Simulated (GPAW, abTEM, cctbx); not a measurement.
## Li2O: the scripts behind a bonding study

Short scripts, each with its output. The structure was built from the fluorite structure type, with a starting volume within about 10 % of a database entry's, and then relaxed; it need not be the stable form.

### 1. Build the all-electron density and subtract free atoms

```text
cell
1.0
     0.000000000    2.336628885    2.336628885
     2.336628885    0.000000000    2.336628885
     2.336628885    2.336628885    0.000000000
O Li
1 2
Direct
0.000000000 0.000000000 0.000000000
0.250000000 0.250000000 0.250000000
0.750000000 0.750000000 0.750000000
```

```python
import numpy as np
from ase.io import read
from ase.units import Bohr
from gpaw import GPAW, PW, FermiDirac
from gpaw.calculator import GPAW as OldGPAW
from gpaw.mpi import serial_comm, world
from scipy.special import erfc
from scipy.spatial import cKDTree

atoms = read("cell.vasp")
atoms.calc = GPAW(mode=PW(550), xc="PBE", kpts={"size": (7, 7, 7), "gamma": True},
                 occupations=FermiDirac(0.05), maxiter=120, symmetry={"tolerance": 1e-5}, txt="scf.txt")
atoms.get_potential_energy()
rho = atoms.calc.get_all_electron_density(gridrefinement=2)
moments = atoms.get_magnetic_moments() if atoms.calc.get_number_of_spins() == 2 else np.zeros(len(atoms))
total = atoms.get_magnetic_moment() if moments.any() else 0.0
if world.rank == 0:
    free = OldGPAW(mode=PW(550), xc="PBE", txt=None, communicator=serial_comm)
    neutral = atoms.copy()
    neutral.set_initial_magnetic_moments(None)
    free.initialize(neutral)
    free.set_positions(neutral)
    drho = rho - free.get_all_electron_density(gridrefinement=2)
    # GPAW starts from confined atoms: exchange their smooth part for that of the datasets' free atoms
    h = np.stack(np.meshgrid(*[np.fft.fftfreq(n, 1 / n) for n in drho.shape], indexing="ij"), -1)
    gabs = np.linalg.norm(h @ atoms.cell.reciprocal(), axis=-1)
    tails = np.fft.fftn(free.get_pseudo_density(gridrefinement=2))
    g, form, v0 = np.linspace(0, gabs.max(), 1500), {}, 0
    for e in set(atoms.symbols):
        idx = atoms.symbols.search(e)
        d = free.setups[idx[0]].data
        r, w = d.rgd.r_g * Bohr, d.rgd.r_g**2 * d.rgd.dr_g
        j0 = np.sinc(2 * g[:, None] * r)
        smooth = sum(f * p**2 for f, p in zip(d.f_j, d.phit_jg)) + np.sqrt(4 * np.pi) * d.nct_g
        full = sum(f * p**2 for f, p in zip(d.f_j, d.phi_jg)) + np.sqrt(4 * np.pi) * d.nc_g
        phase = sum(np.exp(-2j * np.pi * h @ s) for s in atoms.get_scaled_positions()[idx])
        tails -= np.interp(gabs, g, j0 @ (smooth * w)) * phase * drho.size / atoms.get_volume()
        form[e] = j0 @ (full * w)
        v0 += 2 * np.pi / 3 * 14.3996 * (full * w * r**2).sum() * len(idx)  # V A^3
    tails *= 0.5 * erfc((gabs - 1.8) / 0.25)  # the tails differ at long wavelengths alone
    drho += np.fft.ifftn(tails).real  # crystal minus superposed spherical free atoms
    np.save("drho.npy", drho)
    dv = atoms.get_volume() / drho.size
    print("grid", drho.shape, " electrons %.3f" % (rho.sum() * dv), " moved by bonding %.3f e" % (abs(drho).sum() * dv / 2))
    pts = np.indices(drho.shape).reshape(3, -1).T / drho.shape @ atoms.cell
    shifts = (np.indices((3, 3, 3)).reshape(3, -1).T - 1) @ atoms.cell
    images = (atoms.positions[None] + shifts[:, None]).reshape(-1, 3)
    dist, idx = cKDTree(images).query(pts, k=4)
    out = drho.ravel()[dist[:, 0] > 0.5]
    print("deformation density beyond 0.5 A of the nuclei: max %.3f, min %.3f e/A^3" % (out.max(), out.min()))
    tie = dist < dist[:, :1] + 1e-4
    q = -np.bincount((idx % len(atoms))[tie], (drho.ravel()[:, None] / tie.sum(1, keepdims=True) * tie)[tie], len(atoms)) * dv
    print("atom        x       y       z   Voronoi charge  moment")
    for a, s, c, m in zip(atoms, atoms.get_scaled_positions(), q, moments):
        print("%-2s%-3d %7.4f %7.4f %7.4f %10.3f %10.2f" % (a.symbol, a.index + 1, *s, c, m))
    np.savez("free.npz", g=g, **form)
    print("mean inner potential of superposed free atoms %.3f V" % (v0 / atoms.get_volume()))
    print("total magnetic moment %.3f muB" % total)
```

```console
$ OMP_NUM_THREADS=1 gpaw python run.py > gpaw.log
```

```text
grid (36, 36, 36)  electrons 14.000  moved by bonding 0.539 e
deformation density beyond 0.5 A of the nuclei: max 0.162, min -0.059 e/A^3
atom        x       y       z   Voronoi charge  moment
O 1    0.0000  0.0000  0.0000     -0.492       0.00
Li2    0.2500  0.2500  0.2500      0.246       0.00
Li3    0.7500  0.7500  0.7500      0.246       0.00
mean inner potential of superposed free atoms 16.571 V
total magnetic moment 0.000 muB
```

Time: 17 s on 1 core of Intel(R) Xeon(R) Processor @ 2.80GHz (Skylake/Cascade Lake) (shared host), peak memory 0.18 GiB.

### 2. Fourier-transform the difference

```python
from cctbx import adptbx, crystal, miller, xray
from cctbx.eltbx import tiny_pse
import numpy as np

cs = crystal.symmetry(unit_cell=(4.6733, 4.6733, 4.6733, 90, 90, 90), space_group_symbol='Hall: -F 4 2 3')  # Fm-3m
atoms = [  # label, site, U (iso, or U11 U22 U33 U12 U13 U23 in A^2), occupancy
    ("O1", (0, 0, 0), 0.0000, 1),
    ("Li1", (0.25, 0.75, 0.75), 0.0000, 1),
]
xs = xray.structure(crystal_symmetry=cs)
for label, site, u, occ in atoms:
    u = adptbx.u_cif_as_u_star(cs.unit_cell(), u) if isinstance(u, tuple) else u
    xs.add_scatterer(xray.scatterer(label, site=site, u=u, occupancy=occ))
xs.scattering_type_registry(table="wk1995")
drho = np.load("drho.npy")
T = np.array([[-1, 1, 1], [1, -1, 1], [1, 1, -1]])  # conventional axes in terms of the primitive ones
dF = np.fft.ifftn(drho) * 102.06086  # electrons a conventional cell, indexed by primitive hkl
ms = miller.build_set(cs, anomalous_flag=False, d_min=0.9).sort("resolution")
iam = ms.structure_factors_from_scatterers(xs, algorithm="direct").f_calc()
p1 = xs.expand_to_p1()
z = np.array([tiny_pse.table(sc.scattering_type).atomic_number() for sc in p1.scatterers()])
x = np.array(p1.sites_frac())
free = np.load("free.npz")
print("static structure factors of the conventional cell: F in electrons, V (Mott-Bethe) in volts")
print("   h  k  l      d  |F| table  |F| free   |F| DFT   change   |V| free  |V| DFT  change %")
for h, d, table in list(zip(ms.indices(), ms.d_spacings().data(), iam.data()))[:16]:
    df = dF[tuple(np.rint(np.linalg.solve(T, h)).astype(int))]
    phase = np.exp(2j * np.pi * x @ h)
    f = sum(np.interp(1 / d, free["g"], free[sc.scattering_type]) * p for sc, p in zip(p1.scatterers(), phase))
    fz = (z * phase).sum()
    c = 14.3996 * d * d / (np.pi * cs.unit_cell().volume())
    v0, v1 = abs(fz - f) * c, abs(fz - f - df) * c
    print("%4d%3d%3d %7.4f %9.3f %9.3f %9.3f %8.3f %9.3f %8.3f %8s" % (h + (d, abs(table), abs(f), abs(f + df), abs(f + df) - abs(f), v0, v1, "%.1f" % (100 * (v1 / v0 - 1)) if v0 > 0.02 else "-")))
```

```console
$ python run.py
```

```text
static structure factors of the conventional cell: F in electrons, V (Mott-Bethe) in volts
   h  k  l      d  |F| table  |F| free   |F| DFT   change   |V| free  |V| DFT  change %
   1  1  1  2.6981    23.491    23.334    25.018    1.684     2.833    2.283    -19.4
   0  2  0  2.3366     7.888     7.797     8.687    0.890     0.050    0.169    239.4
   0  2  2  1.6523    28.267    28.153    28.239    0.085     3.414    3.403     -0.3
   1  3  1  1.4091    13.748    13.752    13.610   -0.142     1.627    1.640      0.8
   2  2  2  1.3491     2.367     2.468     2.327   -0.141     0.452    0.464      2.5
   0  4  0  1.1683    20.751    20.698    20.555   -0.143     2.164    2.173      0.4
   1  3  3  1.0721    10.099    10.149    10.071   -0.078     1.128    1.132      0.4
   0  4  2  1.0450     1.154     1.299     1.200   -0.099     0.329    0.333      1.5
   2  4  2  0.9539    16.729    16.694    16.657   -0.037     1.606    1.608      0.1
```

Time: 0.7 s.

### 3. Propagate a plane wave with and without the bonding term

```python
import abtem
import numpy as np
from ase.build import make_supercell
from ase.io import read

abtem.config.set({"dask.lazy": False, "fft": "fftw", "diagnostics.progress_bar": False})
M = [[1, 1, -1], [-2, 2, 0], [0, 0, 2]]  # rows: x, y and beam direction in the primitive cell's axes
unit = make_supercell(read("cell.vasp"), M)
unit.set_cell(list(unit.cell.lengths()) + [90, 90, 90], scale_atoms=True)
unit.positions[:, 2] += 0.8261  # keeps atomic planes off the slice boundaries
unit.wrap()
slab = unit * (1, 1, 60)
print(slab.get_chemical_formula(), "| box %.2f x %.2f x %.2f A" % tuple(slab.cell.lengths()))

# change of the potential by bonding, from the DFT deformation density (Poisson's equation term by term)
drho = np.load("drho.npy")
prim = read("cell.vasp")
h = np.stack(np.meshgrid(*[np.fft.fftfreq(n, 1 / n) for n in drho.shape], indexing="ij"), -1).reshape(-1, 3).astype(int)
g2 = ((h @ prim.cell.reciprocal()) ** 2).sum(1)
keep = (g2 > 0) & (g2 < 2.5**2)
shape = (134, 189, 40)
vg = np.zeros(shape, complex)
hm = h[keep] @ np.array(M).T
move = np.exp(-2j * np.pi * hm[:, 2] * (0.8261 / unit.cell[2, 2] - 0.5 / shape[2]))  # the same shift, sampled at mid-points
vg[tuple(hm.T % np.array(shape)[:, None])] = -14.3996 / np.pi * (np.fft.fftn(drho).ravel() / drho.size)[keep] / g2[keep] * move
dV = np.fft.ifftn(vg).real * vg.size
dV = dV.reshape(134, 189, 4, 10).mean(3) * unit.cell[2, 2] / 4  # V A, projected in each slice
dV = np.tile(dV.transpose(2, 0, 1), (60, 1, 1))


def build(atoms):
    p = abtem.Potential(atoms, gpts=(134, 189), slice_thickness=[slab.cell[2, 2] / 240] * 240,
                        parametrization="lobato", projection="infinite", exit_planes=20).build()
    p.array[:] += BONDING * dV
    return p


def potentials():
    yield build(slab)  # atoms at rest


for label, BONDING in (("IAM", 0.0), ("DFT", 1.0)):
    print("=====", label)
    potential = build(slab)
    print("grid", potential.gpts, "slices", potential.num_slices)
    thickness = potential.exit_thicknesses
    wave = abtem.PlaneWave(energy=200000)
    dp = np.mean([wave.multislice(p).diffraction_patterns(max_angle="valid").array for p in potentials()], axis=0)
    hkl = [(0, 0, 0), (1, -1, 1), (0, 0, 2), (2, -2, 0), (1, -1, 3), (2, -2, 2), (3, -3, 1)]
    nx, ny = dp.shape[-2:]
    print("intensity of each beam, fraction of the incident wave")
    print("  t (A)" + "".join("%9s" % " ".join(map(str, h)) for h in hkl) + "  diffuse    total")
    grid = np.zeros((nx, ny), bool)
    grid[nx // 2 % 1::1, ny // 2 % 1::1] = True
    for t, a in list(zip(thickness, dp))[1:]:
        idx = [np.rint(np.array(M) @ np.linalg.solve([[-1, 1, 1], [1, -1, 1], [1, 1, -1]], h)).astype(int) for h in hkl]
        print("%7.1f" % t + "".join("%9.5f" % a[nx // 2 + i[0] * 1, ny // 2 + i[1] * 1] for i in idx) + "%9.4f%9.4f" % (a[~grid].sum(), a.sum()))
```

```console
$ python run.py
```

```text
Li960O480 | box 4.67 x 6.61 x 396.54 A
===== IAM
grid (134, 189) slices 240
intensity of each beam, fraction of the incident wave
  t (A)    0 0 0   1 -1 1    0 0 2   2 -2 0   1 -1 3   2 -2 2   3 -3 1  diffuse    total
   33.0  0.94366  0.00517  0.00034  0.00696  0.00162  0.00027  0.00059   0.0000   0.9999
   66.1  0.81609  0.02264  0.00442  0.02300  0.00467  0.00140  0.00058   0.0000   0.9998
   99.1  0.65864  0.05041  0.01822  0.03029  0.00396  0.00237  0.00089   0.0000   0.9996
  132.2  0.50166  0.08190  0.04433  0.02060  0.00132  0.00293  0.00170   0.0000   0.9993
  165.2  0.35901  0.10483  0.07920  0.00542  0.00269  0.00455  0.00058   0.0000   0.9991
  198.3  0.23116  0.10983  0.11815  0.00224  0.00761  0.00818  0.00225   0.0000   0.9988
  231.3  0.11890  0.09956  0.15764  0.01595  0.01003  0.01251  0.00231   0.0000   0.9984
  264.4  0.04026  0.09104  0.19058  0.03448  0.01092  0.01315  0.00260   0.0000   0.9979
  297.4  0.01229  0.09339  0.20583  0.03642  0.01079  0.01012  0.00343   0.0000   0.9974
  330.4  0.03421  0.10455  0.19615  0.01923  0.00888  0.00909  0.00181   0.0000   0.9969
  363.5  0.09662  0.11523  0.16221  0.00251  0.00689  0.01060  0.00220   0.0000   0.9965
  396.5  0.19033  0.11662  0.11585  0.00522  0.00576  0.01054  0.00197   0.0000   0.9961
===== DFT
grid (134, 189) slices 240
intensity of each beam, fraction of the incident wave
  t (A)    0 0 0   1 -1 1    0 0 2   2 -2 0   1 -1 3   2 -2 2   3 -3 1  diffuse    total
   33.0  0.95032  0.00355  0.00025  0.00696  0.00164  0.00023  0.00058   0.0000   0.9999
   66.1  0.84346  0.01653  0.00301  0.02346  0.00485  0.00100  0.00053   0.0000   0.9998
   99.1  0.71761  0.03858  0.01218  0.03220  0.00446  0.00143  0.00067   0.0000   0.9996
  132.2  0.59699  0.06558  0.02931  0.02373  0.00142  0.00170  0.00152   0.0000   0.9994
  165.2  0.48692  0.08826  0.05225  0.00729  0.00144  0.00323  0.00044   0.0000   0.9992
  198.3  0.37825  0.09816  0.07936  0.00084  0.00554  0.00621  0.00188   0.0000   0.9989
  231.3  0.26236  0.09492  0.11065  0.01266  0.00840  0.00945  0.00204   0.0000   0.9986
  264.4  0.15708  0.09111  0.14244  0.03449  0.00924  0.01012  0.00217   0.0000   0.9981
  297.4  0.08783  0.09443  0.16589  0.04390  0.00900  0.00835  0.00335   0.0000   0.9976
  330.4  0.05953  0.10532  0.17328  0.03039  0.00816  0.00834  0.00197   0.0000   0.9971
  363.5  0.06640  0.11862  0.16062  0.00833  0.00766  0.01061  0.00236   0.0000   0.9966
  396.5  0.09803  0.12822  0.13323  0.00107  0.00726  0.01185  0.00254   0.0000   0.9961
```

Time: 28 s.

### 4. Rock the beam across one reflection

```python
import abtem
import numpy as np
from ase.build import make_supercell
from ase.io import read

abtem.config.set({"dask.lazy": False, "fft": "fftw", "diagnostics.progress_bar": False})
M = [[1, 1, -1], [-2, 2, 0], [0, 0, 2]]  # rows: x, y and beam direction in the primitive cell's axes
unit = make_supercell(read("cell.vasp"), M)
unit.set_cell(list(unit.cell.lengths()) + [90, 90, 90], scale_atoms=True)
unit.positions[:, 2] += 0.8261  # keeps atomic planes off the slice boundaries
unit.wrap()
slab = unit * (1, 1, 104)
print(slab.get_chemical_formula(), "| box %.2f x %.2f x %.2f A" % tuple(slab.cell.lengths()))

# change of the potential by bonding, from the DFT deformation density (Poisson's equation term by term)
drho = np.load("drho.npy")
prim = read("cell.vasp")
h = np.stack(np.meshgrid(*[np.fft.fftfreq(n, 1 / n) for n in drho.shape], indexing="ij"), -1).reshape(-1, 3).astype(int)
g2 = ((h @ prim.cell.reciprocal()) ** 2).sum(1)
keep = (g2 > 0) & (g2 < 2.5**2)
shape = (104, 147, 40)
vg = np.zeros(shape, complex)
hm = h[keep] @ np.array(M).T
move = np.exp(-2j * np.pi * hm[:, 2] * (0.8261 / unit.cell[2, 2] - 0.5 / shape[2]))  # the same shift, sampled at mid-points
vg[tuple(hm.T % np.array(shape)[:, None])] = -14.3996 / np.pi * (np.fft.fftn(drho).ravel() / drho.size)[keep] / g2[keep] * move
dV = np.fft.ifftn(vg).real * vg.size
dV = dV.reshape(104, 147, 4, 10).mean(3) * unit.cell[2, 2] / 4  # V A, projected in each slice
dV = np.tile(dV.transpose(2, 0, 1), (104, 1, 1))


def build(atoms):
    p = abtem.Potential(atoms, gpts=(104, 147), slice_thickness=[slab.cell[2, 2] / 416] * 416,
                        parametrization="lobato", projection="infinite", exit_planes=104).build()
    p.array[:] += BONDING * dV
    return p


def potentials():
    yield build(slab)  # atoms at rest


for label, BONDING in (("IAM", 0.0), ("DFT", 1.0)):
    print("=====", label)
    potential = build(slab)
    print("grid", potential.gpts, "slices", potential.num_slices)
    thickness = potential.exit_thicknesses
    h = np.array(M) @ np.linalg.solve(np.array([[-1, 1, 1], [1, -1, 1], [1, 1, -1]]), [1, -1, 1])
    ix, iy = round(h[0]) * 1, round(h[1]) * 1
    gxy = h[:2] / unit.cell.lengths()[:2]
    along = gxy / np.hypot(*gxy)
    across = np.array([-along[1], along[0]])
    bragg = 500 * abtem.PlaneWave(energy=200000).wavelength * np.hypot(*gxy)
    print("Bragg angle %.3f mrad; beam tilted 37 mrad off the zone axis across the row" % bragg)
    print("dark-field intensity of 1 -1 1 against tilt along the row, in Bragg angles")
    print("  t (A)" + "".join("%8.2f" % s for s in [0.2, 0.4, 0.6, 0.8, 1.0, 1.2, 1.4, 1.6, 1.8, 2.0, 2.2, 2.4, 2.6]))
    rows = []
    row = [(n * ix, n * iy) for n in range(-8, 9)]
    for s in [0.2, 0.4, 0.6, 0.8, 1.0, 1.2, 1.4, 1.6, 1.8, 2.0, 2.2, 2.4, 2.6]:
        tilt = -s * bragg * along + 37 * across
        dp = abtem.PlaneWave(energy=200000, tilt=tuple(tilt)).multislice(potential).diffraction_patterns(max_angle="valid").array
        rows.append(dp[:, dp.shape[1] // 2 + ix, dp.shape[2] // 2 + iy])
        if s == 1.0:
            cx, cy = dp.shape[1] // 2, dp.shape[2] // 2
            share = sum(dp[:, cx + i, cy + j] for i, j in row if abs(i) < cx and abs(j) < cy) / dp.sum(axis=(1, 2))
            total = dp.sum(axis=(1, 2))
    for t, a in list(zip(thickness, np.array(rows).T))[1:]:
        print("%7.1f" % t + "".join("%8.4f" % v for v in a))
    print("at the Bragg tilt, share in the row:", share[1:].round(3).tolist(), "total:", total[1:].round(3).tolist())
```

```console
$ python run.py
```

```text
Li1664O832 | box 4.67 x 6.61 x 687.33 A
===== IAM
grid (104, 147) slices 416
Bragg angle 4.648 mrad; beam tilted 37 mrad off the zone axis across the row
dark-field intensity of 1 -1 1 against tilt along the row, in Bragg angles
  t (A)    0.20    0.40    0.60    0.80    1.00    1.20    1.40    1.60    1.80    2.00    2.20    2.40    2.60
  171.8  0.0864  0.0925  0.0978  0.1017  0.1034  0.1018  0.0968  0.0888  0.0789  0.0681  0.0574  0.0478  0.0396
  343.7  0.1296  0.1952  0.2762  0.3451  0.3725  0.3490  0.2925  0.2270  0.1511  0.0741  0.0241  0.0035  0.0015
  515.5  0.0307  0.1875  0.3848  0.5815  0.6867  0.5866  0.3778  0.1858  0.0501  0.0005  0.0093  0.0273  0.0456
  687.3  0.0211  0.0972  0.2862  0.6864  0.8915  0.6947  0.2835  0.0391  0.0056  0.0657  0.0464  0.0131  0.0057
at the Bragg tilt, share in the row: [0.9549999833106995, 0.9580000042915344, 0.9760000109672546, 0.9639999866485596] total: [1.0, 0.9990000128746033, 0.9980000257492065, 0.9980000257492065]
===== DFT
grid (104, 147) slices 416
Bragg angle 4.648 mrad; beam tilted 37 mrad off the zone axis across the row
dark-field intensity of 1 -1 1 against tilt along the row, in Bragg angles
  t (A)    0.20    0.40    0.60    0.80    1.00    1.20    1.40    1.60    1.80    2.00    2.20    2.40    2.60
  171.8  0.0569  0.0605  0.0637  0.0662  0.0673  0.0665  0.0632  0.0581  0.0515  0.0443  0.0372  0.0310  0.0259
  343.7  0.0899  0.1309  0.1864  0.2350  0.2537  0.2371  0.1998  0.1604  0.1107  0.0541  0.0167  0.0020  0.0012
  515.5  0.0243  0.1390  0.2862  0.4299  0.5045  0.4327  0.2826  0.1489  0.0497  0.0013  0.0037  0.0162  0.0358
  687.3  0.0130  0.0899  0.2533  0.5767  0.7341  0.5817  0.2535  0.0466  0.0002  0.0363  0.0280  0.0095  0.0037
at the Bragg tilt, share in the row: [0.9580000042915344, 0.9610000252723694, 0.9789999723434448, 0.9649999737739563] total: [1.0, 0.9990000128746033, 0.9980000257492065, 0.9980000257492065]
```

Time: 52 s.

[Outputs are excerpts: Python notices, other lines and further rows are left out; steps that failed or that the build refused (PBEsol, TPSS) are not shown.]

[Logs are printed without paths, hosts, clocks, repeated set-up lines and the standing remarks that a program may print on its own settings, such as how far it seeks lower states.]
